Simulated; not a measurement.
```
Fe wire along [100], 24 atoms a period: bands along the axis
1.0
    15.29000    0.00000    0.00000
     0.00000   15.29000    0.00000
     0.00000    0.00000    2.74594
Fe
24
Direct
  0.22316 0.31901 0.00000
  0.21540 0.50000 0.00000
  0.22316 0.68099 0.00000
  0.40843 0.31315 0.00000
  0.40767 0.50000 0.00000
  0.40843 0.68685 0.00000
  0.59157 0.31315 0.00000
  0.59233 0.50000 0.00000
  0.59157 0.68685 0.00000
  0.77684 0.31901 0.00000
  0.78460 0.50000 0.00000
  0.77684 0.68099 0.00000
  0.31901 0.22316 0.50000
  0.31315 0.40843 0.50000
  0.31315 0.59157 0.50000
  0.31901 0.77684 0.50000
  0.50000 0.21540 0.50000
  0.50000 0.40767 0.50000
  0.50000 0.59233 0.50000
  0.50000 0.78460 0.50000
  0.68099 0.22316 0.50000
  0.68685 0.40843 0.50000
  0.68685 0.59157 0.50000
  0.68099 0.77684 0.50000
# method: DFT PBE, plane waves, PAW; relaxation of a wire's period; PAW set soft_1 (and 1 further level or step)
# program: unnamed code
# settings of one run: cutoff 420 eV, 1×1×29 k-mesh, Fermi-Dirac occupations, smearing width 0.05 eV, collinear spin, PAW set soft 1, starting moments on Fe, summing to 57.6 μB
# cost: 2 runs, 43 min in all on 4 threads of Arm Neoverse V2, shared host (the runs of this entry)
# notes: The run is spin-polarised, with a total moment of 64.25 μB a cell (absolute 66.63). Values taken over the cell’s volume include its vacuum. No search over magnetic orders was made; another may lie lower.
# cell length, PBE: 2.746 Å
# absolute moment, PBE: 66.6 μB
# ballistic conductance by band crossings, a lower bound, PBE: 14.5 G₀
```

[Logs are printed without paths, hosts, clocks, repeated set-up lines and the standing remarks that a program may print on its own settings, such as how far it seeks lower states.]

[Hosts, paths, dates, database ids (printed as entryN), source tags and the programs' standing remarks are cut or masked in the printed files.]
